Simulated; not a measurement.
## 1T-SnO2 under 2H-WS2, AA': gap against displacement field D/eps0, fitted and tested on a withheld row

System: 1T-SnO2 under 2H-WS2, AA', 2 O, 1 Sn, 2 S and 1 W in the cell. Cell as run: a = 3.155, b = 3.155, c = 46.001 Å, angles 90.0, 90.0, 120.0°, 6 atoms. From the study “The stack of 1T-SnO2 under 2H-WS2, upper layer turned by 180° between two gates”.

Method: plane-wave DFT, PBEsol-D3(BJ), built-in PAW; response to a displacement field between two gates. The program's warnings: xc potential rough in thin density. Spin-orbit coupling is left out, which matters for the bands of elements this heavy.

The smaller of the gaps on the path and on the k-mesh, counted as 0 under 0.03 eV.

Results; the value marked ? is withheld:

```tsv
displacement field D/eps0 (V/nm)	gap (eV)
0	0.9745
0.54285	0.9351
1.0857	?
2.1714	0.8254
4.3428	0.6987
```

What gap should the row at displacement field D/eps0 = 1.0857 V/nm hold? Fit a suitable law to the other rows.

**Law.** A field shifts band edges to first order where they sit on different layers and to second order through mixing, so the gap is fitted as a parabola in the field. In symbols, E_g = c0 + c1 D + c2 D², with gap in eV.

**Fit.** Least squares on 4 rows gives c0 = 0.97449, c1 = -0.073823 and c2 = 0.0023759.

```tsv
displacement field D/eps0 (V/nm)	computed	fit	computed − fit
0	0.9745	0.97449	0.00001
0.54285	0.9351	0.93512	-0.00002
2.1714	0.8254	0.82539	0.00001
4.3428	0.6987	0.69870	0.00000
```

The linear term is -0.0738 eV per V/nm and the quadratic one 0.00238 eV per (V/nm)².

**Prediction.** At displacement field D/eps0 = 1.0857 V/nm the law predicts 0.89714 eV. The computed value is 0.8972 eV, within one unit of its last digit of the prediction. The row lies between fitted rows, so this is an interpolation.

Wall times in the study that this comes from, which may hold more runs than are used here (PBEsol-D3(BJ), SnWS2O2, 6 atoms, k-mesh 30×30×1, cutoff 420 eV), all on 4 threads of Arm Neoverse V1, shared host:

| run | runs | wall time |
| --- | --- | --- |
| SCF, bands and DOS | 3 | 69 to 80 s each |
| SCF and bands | 2 | 75 s each |

[Logs are printed without paths, hosts, clocks, repeated set-up lines and the standing remarks that a program may print on its own settings, such as how far it seeks lower states.]

[Hosts, paths, dates, database ids (printed as entryN), source tags and the programs' standing remarks are cut or masked in the printed files.]

[Maps of the electrostatic potential energy from the program leave out the sawtooth potential of an applied field or a dipole correction, so their vacuum need not be flat; planar profiles and work functions include it.]
